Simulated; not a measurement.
# 1T-MnF2 monolayer in a perpendicular field

Aim: how the 1T-MnF2 monolayer screens a field along its normal, and what the field does to its bands. A positive field points along +c.

Main program and level: unnamed code; plane-wave DFT, PBE-D3(BJ), built-in PAW (set soft_1); PAW set soft_1.

## 1. The structure

The cell holds 3 atoms: 2 F and 1 Mn. Cell: a = 2.659 Å, b = 2.659 Å, c = 35.575 Å, α = 90.0°, β = 90.0°, γ = 120.0°. Vacuum lies along c.

## 2. Relaxation

The starting cell is a guess, so the in-plane lattice and the atoms are relaxed first, with the slab cut off from its images along the normal.

The input, input.yaml:

```yaml
crystal:
  lattice:
    - [2.658653, 0.0, 0.0]
    - [-1.3293265, 2.3024610378, 0.0]
    - [0.0, 0.0, 35.5749637281]
  atoms:
    - { symbol: F, position: [0.6666666667, 0.3333333333, 0.4680257759] }
    - { symbol: Mn, position: [0.0, 0.0, 0.5], spin: 4.0 }
    - { symbol: F, position: [0.3333333333, 0.6666666667, 0.5319742241] }
  periodic: [true, true, false]
magnetization:
  spin_polarized: true
kpoints:
  mp_grid: { grid: [12, 12, 1] }
hamiltonian:
  xc: pbe
  dispersion: d3bj
  pseudopotentials: { kind: paw, paw: { folder: soft_1 } }
scf:
  occupations: { method: fermi_dirac, width: 0.05 }
  convergence: { dr2_threshold: 1.0e-09 }
relax:
  f_tol: 0.004
  max_steps: 90
  cell: {}
output:
  write_potential: true
  write_density: true
  volumetric_format: npy
```

Run with:

```
> dft run input.yaml --threads 2 --pin off --max-ram 3072MiB --backend cpu --events-out ev --progress --plain --runs-dir out
```

Numbers of over 12 decimals in the logs are rounded to 6 here.

Log:

```text
Warning: relax.cell: scf.convergence.dr2_threshold = 1e-9 eV is looser than the 1.99104382752e-10 eV advised for a relaxation that steers and ends on the stress (1e-10 eV for each atom of the cell: 3, times the square of relax.cell.stress_2d_tol = 0.05 N/m over 12.3 Å (the atoms' height at the walk's start and 5 Å past either face), 4.073e-2 GPa, over a crystal's default 0.05). What an SCF threshold leaves in a stress goes as its square root, and in the free energy as the threshold itself, and one threshold admits the most on a small cell: [figures from the program's tests cut] Set scf.convergence.dr2_threshold to 1.99104382752e-10 eV or tighter. [rest of the remark cut]
Engine: dft, x86_64-unknown-linux-gnu
Pseudopotentials: kind: paw
Pseudopotential: F, paw, valence charge 7, recommended cutoff 420 eV (normal), soft_1/F.paw
Pseudopotential: Mn, paw, valence charge 15, recommended cutoff 420 eV (normal), soft_1/Mn.paw
Functional definition: PBE
  parameter kappa = 0.804
  parameter beta = 0.066725
  exchange = pbe_x(kappa = kappa, mu = beta*pi^2/3)
  correlation = pbe_c(beta = beta)
Crystal: 3 atoms, lattice volume = 217.770 Å³
Basis set: ecut = 420 eV, 4349 PW (Γ), exchange–correlation on 36×36×480 points (8 copies of the dense FFT grid, shifted against one another)
Bands: 21, of which v1, the nominal top of the filled ones, is band 15 counted from 1 (14 counted from 0)
Symmetry: 12 space group operations
Space group: P-3m1 (ITA 164), of the structure as read, at distance tolerance 6.0e-5 Å
Magnetic group: BNS 164.85 (UNI 1315), of the structure as read, at distance tolerance 6.0e-5 Å
k-points: 19 of 144
Non-local potential: F, projectors of the file, l = 0: 2, l = 1: 2, l = 2: 1
Non-local potential: Mn, projectors of the file, l = 0: 3, l = 1: 2, l = 2: 3, l = 3: 1
PAW form: soft (Blöchl's): semilocal exchange-correlation on the pseudo side does not see the compensation charge
PAW one-centre angular grid: F, 110 points (default); XC on 64 Gauss nodes
PAW one-centre angular grid: Mn, 590 points (default); XC on 64 Gauss nodes
Initial density: superposition of atomic densities (neutral atoms: chi_scale 0, normalization atom)
Starting moments: Σ|m| = 4 μB on 1 of 3 sites
Initial wavefunctions: pseudopotential atomic-orbital guess
Functional: x = pbe(κ = 0.804, μ = 0.219515), c = pbe(β = 0.066725)
SCF iter   1: F=—  HF=-5513.478130 eV  |F-HF|=—  |Δ(HF+E_count)|=         —  Δρ=2.97e-2 (↑2.97e-2 ↓1.81e-2)  dr2=2.89e0  dr2_m=2.51e-1  M=4.220 μB ∫|m|=4.220 μB  β_m=0.30  ethr=3.10e-3  ⟨swp⟩=14.1  Hψ=6879  notcnv=0
Mixer restart at iter 1: flushing history
preconditioner: auto → LDOS  [metal: Δε(μ)=0.021 eV  Ē_g=16.952 eV  σ=0.050 eV  W_gap=0.10  n_scr=22 (ndim 8)  ℏωp=11.5 eV  f_vac=0.846  D(μ)=5.03/eV (n_scr^D=22)]
spin=Collinear: LDOS preconditioning applied to the charge; magnetization (m = ρ↑ − ρ↓) channel mixes plain (no charge-response kernel on spin).
SCF iter   2: F=—  HF=-5513.953253 eV  |F-HF|=—  |Δ(HF+E_count)|=   4.75e-1  Δρ=1.73e-2 (↑1.73e-2 ↓1.21e-2)  dr2=1.38e0  dr2_m=5.58e-2  M=4.135 μB ∫|m|=4.135 μB  β_m=0.41  ethr=3.10e-3  ⟨swp⟩=3.8  Hψ=2112  notcnv=0  defer=61
SCF iter   3: F=—  HF=-5514.376042 eV  |F-HF|=—  |Δ(HF+E_count)|=   4.23e-1  Δρ=1.13e-2 (↑1.13e-2 ↓7.52e-3)  dr2=6.58e-1  dr2_m=1.19e-2  M=4.073 μB ∫|m|=4.074 μB  β_m=0.60  ethr=3.10e-3  ⟨swp⟩=4.9  Hψ=1818  notcnv=0  defer=62
SCF iter   4: F=—  HF=-5514.192385 eV  |F-HF|=—  |Δ(HF+E_count)|=   1.84e-1  Δρ=5.67e-3 (↑5.67e-3 ↓3.25e-3)  dr2=1.47e-1  dr2_m=4.40e-3  M=4.040 μB ∫|m|=4.042 μB  β_m=0.80  ethr=2.27e-3  ⟨swp⟩=3.1  Hψ=1536  notcnv=0  defer=62
SCF iter   5: F=—  HF=-5514.218330 eV  |F-HF|=—  |Δ(HF+E_count)|=         —  Δρ=1.48e-3 (↑1.48e-3 ↓9.55e-4)  dr2=3.26e-3  dr2_m=1.53e-3  M=4.035 μB ∫|m|=4.036 μB  β_m=0.80  ethr=5.07e-4  ⟨swp⟩=5.1  Hψ=2067  notcnv=0  defer=61
SCF iter   6: F=—  HF=-5514.217831 eV  |F-HF|=—  |Δ(HF+E_count)|=   4.99e-4  Δρ=8.29e-4 (↑7.75e-4 ↓8.29e-4)  dr2=1.34e-4  dr2_m=1.15e-3  M=3.987 μB ∫|m|=3.988 μB  β_m=0.90  ethr=1.12e-5  ⟨swp⟩=3.5  Hψ=2317  notcnv=0  defer=60
SCF iter   7: F=—  HF=-5514.218194 eV  |F-HF|=—  |Δ(HF+E_count)|=   3.63e-4  Δρ=1.11e-3 (↑1.11e-3 ↓7.39e-4)  dr2=4.03e-4  dr2_m=1.56e-3  M=3.957 μB ∫|m|=3.958 μB  β_m=0.41  ethr=4.64e-7  ⟨swp⟩=3.2  Hψ=1851  notcnv=0  defer=60
SCF iter   8: F=—  HF=-5514.217793 eV  |F-HF|=—  |Δ(HF+E_count)|=   4.01e-4  Δρ=3.69e-4 (↑3.69e-4 ↓3.06e-4)  dr2=5.05e-5  dr2_m=1.74e-4  M=3.962 μB ∫|m|=3.964 μB  β_m=0.70  ethr=4.64e-7  ⟨swp⟩=3.3  Hψ=1893  notcnv=0  defer=60
SCF iter   9: F=—  HF=-5514.217956 eV  |F-HF|=—  |Δ(HF+E_count)|=   1.63e-4  Δρ=2.60e-4 (↑2.60e-4 ↓1.89e-4)  dr2=1.35e-5  dr2_m=9.48e-5  M=3.938 μB ∫|m|=3.940 μB  β_m=0.67  ethr=1.74e-7  ⟨swp⟩=3.2  Hψ=1871  notcnv=0  defer=60
SCF iter  10: F=—  HF=-5514.218023 eV  |F-HF|=—  |Δ(HF+E_count)|=   6.68e-5  Δρ=1.01e-4 (↑1.01e-4 ↓7.18e-5)  dr2=3.80e-6  dr2_m=1.34e-5  M=3.944 μB ∫|m|=3.945 μB  β_m=0.81  ethr=4.65e-8  ⟨swp⟩=3.2  Hψ=1670  notcnv=0  defer=60
SCF iter  11: F=—  HF=-5514.218021 eV  |F-HF|=—  |Δ(HF+E_count)|=   1.73e-6  Δρ=4.37e-5 (↑4.37e-5 ↓3.87e-5)  dr2=5.62e-7  dr2_m=3.11e-6  M=3.946 μB ∫|m|=3.947 μB  β_m=0.90  ethr=1.31e-8  ⟨swp⟩=2.9  Hψ=1608  notcnv=0  defer=60
SCF iter  12: F=—  HF=-5514.218021 eV  |F-HF|=—  |Δ(HF+E_count)|=   1.36e-7  Δρ=1.15e-5 (↑1.15e-5 ↓1.14e-5)  dr2=6.14e-8  dr2_m=2.34e-7  M=3.945 μB ∫|m|=3.946 μB  β_m=0.83  ethr=1.94e-9  ⟨swp⟩=3.4  Hψ=1813  notcnv=0  defer=60
SCF iter  13: F=—  HF=-5514.218021 eV  |F-HF|=—  |Δ(HF+E_count)|=   1.74e-7  Δρ=3.34e-6 (↑3.34e-6 ↓2.00e-6)  dr2=6.49e-9  dr2_m=1.21e-8  M=3.944 μB ∫|m|=3.946 μB  β_m=0.73  ethr=2.12e-10  ⟨swp⟩=3.1  Hψ=1640  notcnv=0  defer=60
SCF iter  14: F=—  HF=-5514.218021 eV  |F-HF|=—  |Δ(HF+E_count)|=   3.31e-8  Δρ=6.78e-7 (↑6.78e-7 ↓4.51e-7)  dr2=7.32e-10  dr2_m=3.43e-10  M=3.944 μB ∫|m|=3.946 μB  β_m=0.86  ethr=2.24e-11  ⟨swp⟩=3.7  Hψ=1649  notcnv=0  defer=60
SCF iter  15: F=-5514.218022 eV  HF=-5514.218022 eV  |F-HF|=3.37e-10  |Δ(HF+E_count)|=   5.20e-9  Δρ=1.05e-7 (↑1.05e-7 ↓7.52e-8)  dr2=3.64e-11  dr2_m=4.83e-12  M=3.944 μB ∫|m|=3.946 μB  ethr=2.53e-12  ⟨swp⟩=8.5  Hψ=5748  notcnv=0
SCF 1 converged in 15 iterations: F = -5514.218022 eV  dr2 = 3.64e-11
  greatest PAW one-centre occupation: 1.001 electrons in one spin orbital (limit 2), on the Mn atom at site 1 (counted from 0), in its partial waves of l = 1
[...]
relax step  11: F+E_penalty+E_count = -5516.96686884 eV  Δ(F+E_penalty+E_count) = -2.208e-3 eV  max|allowed force component| = 1.674e-3 eV/Å  Δτ_max = 0.0082 Å  P = +0.029 N/m  Ω = 333.770 Å³  energy of the carried Pulay correction = -2.990e-2 eV  fix = [c, alpha, beta]  reactions: c +0.000 N/m  (8 SCF iters, accepted)
relax step  12: F+E_penalty+E_count = -5517.01012737 eV  Δ(F+E_penalty+E_count) = -4.326e-2 eV  max|allowed force component| = 7.694e-3 eV/Å  Δτ_max = 0.0000 Å  P = +0.648 N/m  Ω = 333.770 Å³  fix = [c, alpha, beta]  reactions: c +0.000 N/m  stress off target by 6.48e-1 N/m on what of the cell is left free  SCF on the basis re-selected at this cell (its energy is not comparable with the rows above)  (8 SCF iters)
relax step  13: F+E_penalty+E_count = -5517.01212931 eV  Δ(F+E_penalty+E_count) = -2.002e-3 eV  max|allowed force component| = 1.518e-3 eV/Å  Δτ_max = 0.0134 Å  P = +0.232 N/m  Ω = 338.102 Å³  energy of the carried Pulay correction = -1.420e-3 eV  fix = [c, alpha, beta]  reactions: c +0.000 N/m  (8 SCF iters, accepted)
relax step  14: F+E_penalty+E_count = -5517.01181916 eV  Δ(F+E_penalty+E_count) = +3.102e-4 eV  max|allowed force component| = 4.191e-3 eV/Å  Δτ_max = 0.0050 Å  P = +0.003 N/m  Ω = 340.204 Å³  energy of the carried Pulay correction = -2.176e-3 eV  fix = [c, alpha, beta]  reactions: c +0.000 N/m  (8 SCF iters, accepted)
relax step  15: F+E_penalty+E_count = -5517.01177032 eV  Δ(F+E_penalty+E_count) = +4.884e-5 eV  max|allowed force component| = 3.074e-4 eV/Å  Δτ_max = 0.0009 Å  P = +0.000 N/m  Ω = 340.348 Å³  energy of the carried Pulay correction = -2.229e-3 eV  fix = [c, alpha, beta]  reactions: c +0.000 N/m  (5 SCF iters, accepted)
iter 1 solved again at ethr=4.30e-7 eV; its pass at ethr=3.10e-3 eV (dr2=1.25e-4 eV) is discarded
SCF iter   1: F=—  HF=-5517.013943 eV  |F-HF|=—  |Δ(HF+E_count)|=         —  Δρ=3.64e-5 (↑3.64e-5 ↓3.42e-5)  dr2=3.06e-6  dr2_m=5.93e-8  M=5.000 μB ∫|m|=5.001 μB  β_m=0.65  ethr=4.30e-7  ⟨swp⟩=5.0  Hψ=8120  notcnv=0
preconditioner: auto → Resta (q_TF=auto, 1.810 Å⁻¹)  ε∞=1.5  [insulator: Δε(μ)=2.323 eV  Ē_g=13.328 eV  σ=0.050 eV  W_gap=1.00  n_scr=20 (ndim 8)  ℏωp=9.2 eV  f_vac=0.865  D(μ)=0.00/eV (n_scr^D=0)  ε∞_Penn≈1.5  vacuum switching on, ρ_ref=1.3e-2 e/Å³]
spin=Collinear: Resta preconditioning applied to the charge; magnetization (m = ρ↑ − ρ↓) channel mixes plain (no charge-response kernel on spin).
SCF iter   2: F=—  HF=-5517.014057 eV  |F-HF|=—  |Δ(HF+E_count)|=   1.14e-4  Δρ=1.88e-5 (↑1.88e-5 ↓1.77e-5)  dr2=2.74e-6  dr2_m=1.80e-8  M=5.000 μB ∫|m|=5.001 μB  β_m=0.38  ethr=1.06e-8  ⟨swp⟩=3.1  Hψ=1607  notcnv=0
SCF iter   3: F=—  HF=-5517.014058 eV  |F-HF|=—  |Δ(HF+E_count)|=   3.13e-7  Δρ=1.05e-5 (↑1.05e-5 ↓9.58e-6)  dr2=2.53e-7  dr2_m=7.19e-9  M=5.000 μB ∫|m|=5.001 μB  β_m=0.65  ethr=9.46e-9  ⟨swp⟩=2.1  Hψ=1143  notcnv=0
SCF iter   4: F=—  HF=-5517.014107 eV  |F-HF|=—  |Δ(HF+E_count)|=   4.95e-5  Δρ=8.20e-7 (↑8.20e-7 ↓7.21e-7)  dr2=3.16e-9  dr2_m=1.08e-9  M=5.000 μB ∫|m|=5.001 μB  β_m=0.76  ethr=8.72e-10  ⟨swp⟩=3.0  Hψ=1658  notcnv=0
SCF iter   5: F=—  HF=-5517.014108 eV  |F-HF|=—  |Δ(HF+E_count)|=   1.12e-6  Δρ=2.28e-7 (↑2.28e-7 ↓2.13e-7)  dr2=2.39e-10  dr2_m=3.04e-11  M=5.000 μB ∫|m|=5.001 μB  β_m=0.82  ethr=1.09e-11  ⟨swp⟩=3.1  Hψ=1662  notcnv=0
SCF iter   6: F=-5517.014108 eV  HF=-5517.014108 eV  |F-HF|=2.36e-11  |Δ(HF+E_count)|=   3.10e-9  Δρ=8.66e-8 (↑8.66e-8 ↓2.59e-8)  dr2=2.83e-11  dr2_m=3.54e-12  M=5.000 μB ∫|m|=5.001 μB  ethr=1.00e-12  ⟨swp⟩=12.4  Hψ=5661  notcnv=0
SCF 16 converged in 6 iterations: F = -5517.014108 eV  dr2 = 2.83e-11
relax step  16: F+E_penalty+E_count = -5517.01410828 eV  Δ(F+E_penalty+E_count) = -2.338e-3 eV  max|allowed force component| = 9.992e-4 eV/Å  Δτ_max = 0.0000 Å  P = +0.011 N/m  Ω = 340.348 Å³  fix = [c, alpha, beta]  reactions: c +0.000 N/m  stress off target by 1.06e-2 N/m on what of the cell is left free  SCF on the basis re-selected at this cell (its energy is not comparable with the rows above)  (6 SCF iters)
basis re-selected at this cell: Δ(F+E_penalty+E_count) = -2.338e-3 eV, ΔP = +0.010 N/m vs the last step (what re-selecting the basis moved, of the pressure what is left beyond the Pulay correction that the steps carried, after the strain that the cell walked since its last selection, with what the two solves' SCF thresholds leave and, on support functions, any second-order correction that the steps lacked; it is no m [...]
WARN: The output density's exchange-correlation potential varies sharply where the density is thin. Do not read a vacuum level from v_tot or v_xc, or from such a field of the output density. On a cell that repeats whose density bears no net charge and no dipole along the vacuum's axis use v_es (v_loc + v_h of the components); under efield.dipole_correction with no amplitude use v_es + v_field, which holds any externa [...]
SCF converged after 6 iterations
Magnetization: 5.0000 μB (17.0000 up, 12.0000 down)
Absolute magnetization: 5.0010 μB (∫|ρ↑−ρ↓|, with the PAW one-centre terms)
Spin contamination: 0.0033 ħ² per cell (⟨S²⟩ above its minimum at these occupations)
Per-site moments (μB) at R_I (Å): [(0.104590, 0.886982), (4.220708, 0.886982), (0.104590, 0.886982)]
Free energy (F): -5517.014108 eV
Harris-Foulkes:  -5517.014108 eV  (|F-HF|=2.36e-11)
Internal energy: -5517.014108 eV  (E = F + TS)
E sigma→0 (E₀):  -5517.014108 eV
Fermi energy:    -4.576939 eV
--- Per-component energies (eV) ---
  E_band       = -767.725335
  E_kinetic    = 706.075881
  E_local      = -67074.924086  (includes V_loc(G=0)·N_el)
  E_nonlocal   = 647.310757
  E_hartree    = 32896.588853
  E_xc         = -259.154518
  E_vxc        = -331.555033  (∫ρ·V_xc dr)
  E_paw        = -1745.409758  (= ΣΔE_a)
  E_vpaw       = -507.812423  (= ΣTr[D̂ρ^β])
  E_aug_tail   = 0.001432  (compensation charges beyond the density's cutoff)
  E_ewald      = 29312.746072
  E_disp       = -0.248740  (pairwise vdW)
  E_smearing   = -0.000000  (= −TS)
  E_closure    = -0.000000  (closes the sum)
  Σ components = -5517.014108   (vs F -5517.014108, Δ=0.00e0)
--- Forces (eV/Å), atoms counted from 1 ---
  atom   1  F     -0.00000000     0.00000000     0.00099923
  atom   2  Mn    -0.00000000     0.00000000     0.00000000
  atom   3  F     -0.00000000    -0.00000000    -0.00099923
  max |Σ_I F_I| component: 4.63e-18 eV/Å
--- 2D stress c σ (N/m, compression-positive) ---
        0.010554       0.000000      -0.000000
        0.000000       0.010554       0.000000
       -0.000000       0.000000       0.000000
  P = ½ c Tr σ = 0.0106 N/m
--- Band table (eV; the first three rows and the last of 38) ---
  k-point 0 ↑: bands = [... 11 lower, -10.0029, -7.6208, -7.6208, -7.0901, -5.7467, -5.7467, -3.4267, -1.1611 (-1.1611°), ... 2 higher]
  k-point 1 ↑: bands = [... 11 lower, -9.9661, -7.5908, -7.5766, -7.0996, -5.8363, -5.7692, -3.2149, -1.0091 (-1.0091°), ... 2 higher]
  k-point 2 ↑: bands = [... 11 lower, -9.8933, -7.5320, -7.4730, -7.1406, -6.0492, -5.8242, -2.6231, -0.5891 (-0.5891°), ... 2 higher]
  k-point 18 ↓: bands = [... 11 lower, -10.0611, -3.1798, -2.9202, -2.9202, -2.1735, -2.1735, 3.4601, 3.9546, ... 2 higher]
  ° read free of the cell's end (the report's vacuum.weakly_bound_levels)
--- Relaxed structure (13 steps of the walk, 13 accepted, 3 SCFs on fresh bases) ---
  F+E_penalty+E_count = -5517.01410828 eV   max|allowed force component| = 9.992e-4 eV/Å   (the final SCF, on the basis selected at the relaxed cell)
  cell:  # Å, volume = 340.3479 Å³
    - [3.323716, 0.0, 0]
    - [-1.661858, 2.878423, 0]
    - [0, 0, 35.5749637281]
  atoms:
    - { symbol: F, position: [0.666667, 0.333333, 0.472729] }
    - { symbol: Mn, position: [0, 0, 0.5] }
    - { symbol: F, position: [0.333333, 0.666667, 0.527271] }
```

Wall time 75 s (2 threads of Intel Xeon Platinum 8488C (Sapphire Rapids), shared host); peak memory 0.74 GiB; 2.4 min of CPU time.

The steps of the relaxation:

| step | energy less that of the first step (eV) | largest force component (eV/Å) | volume (Å³) |
| --- | --- | --- | --- |
| 1 | 0.0000 | 3.6532 | 217.77 |
| 2 | -1.2165 | 1.8635 | 237.87 |
| 3 | -1.9216 | 0.3545 | 260.58 |
| 4 | -2.1505 | 0.1230 | 284.33 |
| 5 | -2.1602 | 0.1111 | 291.28 |
| 6 | -2.1613 | 0.0547 | 291.15 |
| 7 | -2.1617 | 0.0004 | 291.13 |
| 8* | -2.4624 | 0.0090 | 291.13 |
| 9 | -2.7052 | 0.0230 | 311.31 |
| 10 | -2.7466 | 0.0196 | 335.83 |
| 11 | -2.7488 | 0.0017 | 333.77 |
| 12* | -2.7921 | 0.0077 | 333.77 |
| 13 | -2.7941 | 0.0015 | 338.10 |
| 14 | -2.7938 | 0.0042 | 340.20 |
| 15 | -2.7937 | 0.0003 | 340.35 |
| 16* | -2.7961 | 0.0010 | 340.35 |

Relaxation steps marked * repeat the geometry before them on a plane-wave basis chosen anew for their cell, so energy and pressure can jump there.

The run keeps the 12 symmetry operations that it works with, so distortions that break them were not tested.

| cell as run | before | after | change |
| --- | --- | --- | --- |
| a (Å) | 2.659 | 3.324 | +25.0 % |
| b (Å) | 2.659 | 3.324 | +25.0 % |

The atoms that moved most (Å, along periodic axes as changes of fractional coordinates times the final cell, across vacuum about the mean position):

| atom | dx | dy | dz | length |
| --- | --- | --- | --- | --- |
| F3 | 0.000 | 0.000 | -0.167 | 0.167 |
| F1 | 0.000 | 0.000 | 0.167 | 0.167 |

Final coordinates:

```xyz
3
Lattice="3.3237 0.0000 0.0000 -1.6619 2.8784 0.0000 0.0000 0.0000 35.5750" Properties=species:S:1:pos:R:3
F     1.6619    0.9595   16.8173
Mn    0.0000    0.0000   17.7875
F     0.0000    1.9189   18.7577
```

This step gave:

* total moment: 5.000 μB
* site moments: 0.1046, 4.221, 0.1046 μB
* gap on the k-mesh: 2.320 eV

Site moment by atom:

| atom | site moment (μB) |
| --- | --- |
| F1 | 0.10 |
| Mn2 | 4.22 |
| F3 | 0.10 |

The lattice constant a goes from 2.659 to 3.324 Å.

[end of part 1 of 2]

[Logs are printed without paths, hosts, clocks, repeated set-up lines and the standing remarks that a program may print on its own settings, such as how far it seeks lower states.]

[Hosts, paths, dates, database ids (printed as entryN), source tags and the programs' standing remarks are cut or masked in the printed files.]

[Maps of the electrostatic potential energy from the program leave out the sawtooth potential of an applied field or a dipole correction, so their vacuum need not be flat; planar profiles and work functions include it.]
